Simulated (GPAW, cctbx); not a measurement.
# How far are the atoms of (CdS)3(CdSe)3 from free atoms?

Question: by how much does bonding change the X-ray structure factors of (CdS)3(CdSe)3, and what does a routine refinement make of it?

The cell is a (CdS)3(CdSe)3 superlattice along [001] of the zinc-blende type, started at the mean lattice constant and relaxed freely, with no substrate. All numbers below are calculated.

### 1. Relax the structure

The density hangs on the geometry, so cell and atoms are relaxed first, with the symmetry held. The cutoff is set higher than for the density because stress converges slowly with plane waves.

Settings: GPAW 26.7.0, PBE, 570 eV, 5×5×2 k-points (along the axes of the calculation cell), Fermi–Dirac width 0.05 eV, BFGS to 0.03 eV/Å.

```text
cell
1.0
     4.295673696    0.000000000    0.000000000
     0.000000000    4.295673696    0.000000000
     0.000000000    0.000000000   18.225000000
Cd S Se
6 3 3
Direct
0.500000000 0.000000000 0.750000000
0.000000000 0.500000000 0.916666667
0.500000000 0.000000000 0.083333333
0.000000000 0.500000000 0.250000000
0.500000000 0.000000000 0.416666667
0.000000000 0.500000000 0.583333333
0.000000000 0.000000000 0.833333333
0.500000000 0.500000000 0.000000000
0.000000000 0.000000000 0.166666667
0.500000000 0.500000000 0.333333333
0.000000000 0.000000000 0.500000000
0.500000000 0.500000000 0.666666667
```

```console
$ OMP_NUM_THREADS=1 mpirun -n 4 gpaw python run.py > gpaw.log
```

```text
BFGS:    0      -35.883366        0.572724
BFGS:    1      -35.892766        0.521372
BFGS:    2      -35.952898        0.324811
BFGS:    3      -35.959437        0.312823
...
BFGS:    7      -36.040011        0.123045
BFGS:    8      -36.043823        0.064756
BFGS:    9      -36.044528        0.023585
cell  4.2775 4.2775 18.1292  90.00 90.00 90.00
volume 331.715 A^3, largest force 0.024 eV/A, largest stress 0.11 GPa
```

After 9 steps the volume has changed by -1.4 % and the energy by -0.161 eV; the largest stress left is 0.11 GPa. It took 9.1 min on 4 cores of Arm Neoverse V1 (shared host), peak memory 1.8 GiB.

Relaxed structure: P-4m2 (no. 115), a = 4.2775 Å, b = 4.2775 Å, c = 18.1292 Å, α = 90.00°, β = 90.00°, γ = 90.00°.

| atom | mult. | x | y | z |
| --- | --- | --- | --- | --- |
| Cd1 | 2 | 1/2 | 0 | 0.7627 |
| Cd2 | 2 | 0 | 1/2 | 0.9210 |
| Cd3 | 2 | 1/2 | 0 | 0.4121 |
| Se1 | 2 | 1/2 | 1/2 | 0.3246 |
| Se2 | 1 | 0 | 0 | 1/2 |
| S1 | 2 | 0 | 0 | 0.8420 |
| S2 | 1 | 1/2 | 1/2 | 0 |

### 2. The all-electron density

X-rays see the whole electron density, so the PAW density is rebuilt with its core regions. Subtracting spherical free atoms from the same code cancels the cores and leaves the deformation density Δρ, the part due to bonding.

Settings: PBE, 450 eV, 6×6×2 k-points (along the axes of the calculation cell), Fermi–Dirac width 0.05 eV; primitive cell of 12 atoms.

```console
$ OMP_NUM_THREADS=1 mpirun -n 4 gpaw python run.py > gpaw.log
```

```text
|iter:   1|       0s |  -38.468582 | -0.61 |       |
|iter:   2|       6s |  -37.900812 | -1.92 | -1.14 |
|iter:   3|      11s |  -35.855786 | -0.94 | -1.18 |
...
|iter:   9|      46s |  -35.835289c| -6.38 | -3.68 |
|iter:  10|      52s |  -35.835288c| -6.99 | -4.08c|
|iter:  11|      55s |  -35.835288c| -7.50c| -4.89c|
```

```text
grid (42, 42, 180)  electrons 438.000  moved by bonding 2.734 e
deformation density beyond 0.5 A of the nuclei: max 0.128, min -0.075 e/A^3
atom        x       y       z   Voronoi charge  moment
Cd1    0.5000  0.0000  0.7627      0.340       0.00
Cd2    0.0000  0.5000  0.9209      0.363       0.00
Cd3    0.5000  0.0000  0.0791      0.363       0.00
Cd4    0.0000  0.5000  0.2373      0.340       0.00
Cd5    0.5000  0.0000  0.4121      0.314       0.00
Cd6    0.0000  0.5000  0.5879      0.314       0.00
Se7    0.5000  0.5000  0.3246     -0.315       0.00
Se8    0.0000  0.0000  0.5000     -0.314       0.00
Se9    0.5000  0.5000  0.6754     -0.315       0.00
S 10   0.0000  0.0000  0.8420     -0.362       0.00
S 11   0.5000  0.5000  0.0000     -0.366       0.00
S 12   0.0000  0.0000  0.1580     -0.362       0.00
mean inner potential of superposed free atoms 13.112 V
total magnetic moment 0.000 muB
```

Deformation density in a plane through the shortest contact of the Cd atom at the origin, in 0.01 e/Å³ (clipped at ±99); x from -1.6 to 4.2 Å, y from 2.4 down to -2.4 Å:

```text
  7   .   .  -5   0   0   0   0   0   0   0   0   0   0  -1  -1
  5   .   .   2   2   1   0   0   0   0   0   0   0   0  -1  -1
  4   5   9   9   5   1  -1  -1   0   0   0   0   0   0   0  -1
  2   5   7   5   1  -2  -2  -1   0   0   1   1   2   1   0   0
  0   1   0  -6  -7  -6  -4  -1   2   2  -1   1   3   3   1   0
 -1  -2  -6   2   .   2  -6   0   6   5  -4   .   0   1   1   0
 -2  -3  -4   .   .   .  -4   0   9   9   .   .   .  -1   0   0
 -2  -3  -5   0   .   1  -6   0   7   6  -1   .   2   3   1   0
 -1  -2  -3  -6  -4  -4  -4   0   3   4   4   9  10   6   2   0
 -1  -1  -2  -3  -3  -3  -2  -1   1   2   4   6   6   2  -2  -2
  0  -1  -1  -1  -2  -2  -1  -1   0   0   1   0  -5  -7  -6  -6
  0   0  -1  -1  -1  -1  -1  -1  -1  -1  -2  -5  -1   .   .  -4
  0   0   0   0  -1  -1  -1  -1  -1  -1  -3  -5  -1   .   .   2
```

Atoms in or within 0.15 Å of the plane: Cd (3.6, -2.4), Cd (0.0, 0.0), S (2.6, 0.0), S (-1.0, 2.4) Å. Dots mark points within about 0.45 Å of a nucleus; large values next to them are atomic features.

S gains most (-0.36 e) and Cd loses most (+0.34 e), in averages over each element's sites, as electronegativity suggests. Such charges fall far short of formal ones, since overlapping free atoms already put density on their neighbours. Along the shortest contact from the Cd atom at the map's origin, Cd–S at 2.57 Å, Δρ is +0.06 e/Å³ at the midpoint; the highest value on the line, +0.14, lies at the edge of the range, 0.5 Å from Cd, and is an atomic rather than a bond feature: a modest build-up. At the midpoints of other shortest contacts it is +0.06 (Cd–Se, 2.66 Å) e/Å³. Point values carry grid noise of about 0.01 e/Å³. The run needed 11 iterations, 71 s.

### 3. Structure factors

The Fourier components of Δρ, added to those of the free atoms, give the static X-ray structure factors; the Mott–Bethe relation turns them into the Fourier components V of the potential that fast electrons feel.

```text
static structure factors of the conventional cell: F in electrons, V (Mott-Bethe) in volts
   h  k  l      d  |F| table  |F| free   |F| DFT   change   |V| free  |V| DFT  change %
   0  0  1 18.1292    20.833    20.840    20.842    0.002     0.140    0.129     -7.6
   0  0  2  9.0646     2.392     2.391     2.390   -0.001     0.026    0.027      4.4
   0  0  3  6.0431    10.582    10.568    10.594    0.026     0.095    0.081    -14.0
   0  0  4  4.5323     3.051     3.045     3.072    0.027     0.020    0.013    -37.5
   1  0  0  4.2775    17.059    17.054    17.010   -0.044     0.239    0.250      4.6
   1  0  1  4.1632     1.745     1.745     1.741   -0.004     0.027    0.028      3.3
   1  0  2  3.8684    45.817    45.818    45.798   -0.021     0.837    0.842      0.6
   0  0  5  3.6258     7.944     7.935     8.205    0.270     0.036    0.013    -64.1
   1  0  3  3.4914   280.670   280.753   280.842    0.089     6.842    6.802     -0.6
   1  0  4  3.1108    39.140    39.131    38.962   -0.169     0.769    0.778      1.3
   1  1  0  3.0246   124.327   124.141   123.005   -1.136     1.752    1.896      8.2
   0  0  6  3.0215   117.093   116.914   115.841   -1.072     1.629    1.764      8.3
   1  1  1  2.9834    37.617    37.617    37.464   -0.153     0.488    0.507      3.9
   1  1  2  2.8691     3.491     3.491     3.480   -0.012     0.045    0.047      2.9
```

The largest X-ray change is -1.14 e on 110, 0.9 % of |F|. For electrons V goes as (Z − F)/g², so a change of F counts against Z − F, which is small at low angle and wherever the atoms' terms cancel: |V| of 006 moves by +8.3 % (1.63 to 1.76 V) against -0.9 % in |F|. The last three rows still change by up to 1.07 e; the table stops while the angles are still low. The tabulated Hartree–Fock atoms differ from the free DFT atoms by up to 0.19 e, so the choice of reference atom matters too.

### 4. Refining ordinary atoms against data with bonding

Routine crystallography fits spherical atoms. To see the bias, intensities are simulated from tabulated atoms plus the DFT change ΔF, so that bonding alone can misfit (15324 reflections of the full sphere, merged to the counts below, to 0.45 Å, 1 % proportional noise plus counting noise, assumed isotropic U as listed, Δρ smeared by the mean U) and refined with cctbx over different ranges.

| range | data | R1 | GooF | U Cd1 (true 0.0066) | U Cd2 (true 0.0066) | U Cd3 (true 0.0066) | U Se1 (true 0.0075) | largest shift (Å) | Δρ max, min (e/Å³) |
| --- | --- | --- | --- | --- | --- | --- | --- | --- | --- |
| all data | 2231 | 0.0076 | 0.93 | 0.0066 | 0.0066 | 0.0066 | 0.0075 | 0.0004 | 0.44, -0.53 |
| low resolution, d > 0.84 | 383 | 0.0057 | 0.98 | 0.0067 | 0.0067 | 0.0066 | 0.0075 | 0.0015 | 0.15, -0.21 |
| high order, d < 0.75 | 1704 | 0.0087 | 0.93 | 0.0065 | 0.0066 | 0.0066 | 0.0075 | 0.0004 | 0.37, -0.40 |
| occupancies free, d > 0.7 | 637 | 0.0059 | 0.94 | 0.0067 | 0.0066 | 0.0066 | 0.0075 | 0.0004 | 0.21, -0.25 |

With all data GooF is 0.93, so at this noise the bonding hardly shows; the top residual peak lies 2.34 Å from S and 2.34 Å from S. No U is off by more than 3 s.u. at low resolution. With Cd1 held at 1 and the scale free, the other occupancies refine to Cd2 0.998(0.001), Cd3 0.999(0.001), Se1 0.999(0.002) and Se2 0.996(0.002), within three s.u. of full.

### 5. Answer

Bonding moves 2.73 e in the primitive cell of (CdS)3(CdSe)3 and changes the structure factors of the conventional cell in the table above by at most 1.14 e (110, 0.9 %), and among reflections above 2 % of the strongest by up to 3.4 % (005). The shortest bond, Cd–S, has Δρ = +0.06 e/Å³ at its midpoint. With all data GooF is 0.93, so at this noise the bonding hardly shows. Limits: static density, frozen cores, no spin–orbit coupling.

[Outputs are excerpts: Python notices, other lines and further rows are left out; steps that failed or that the build refused (PBEsol, TPSS) are not shown.]

[Logs are printed without paths, hosts, clocks, repeated set-up lines and the standing remarks that a program may print on its own settings, such as how far it seeks lower states.]
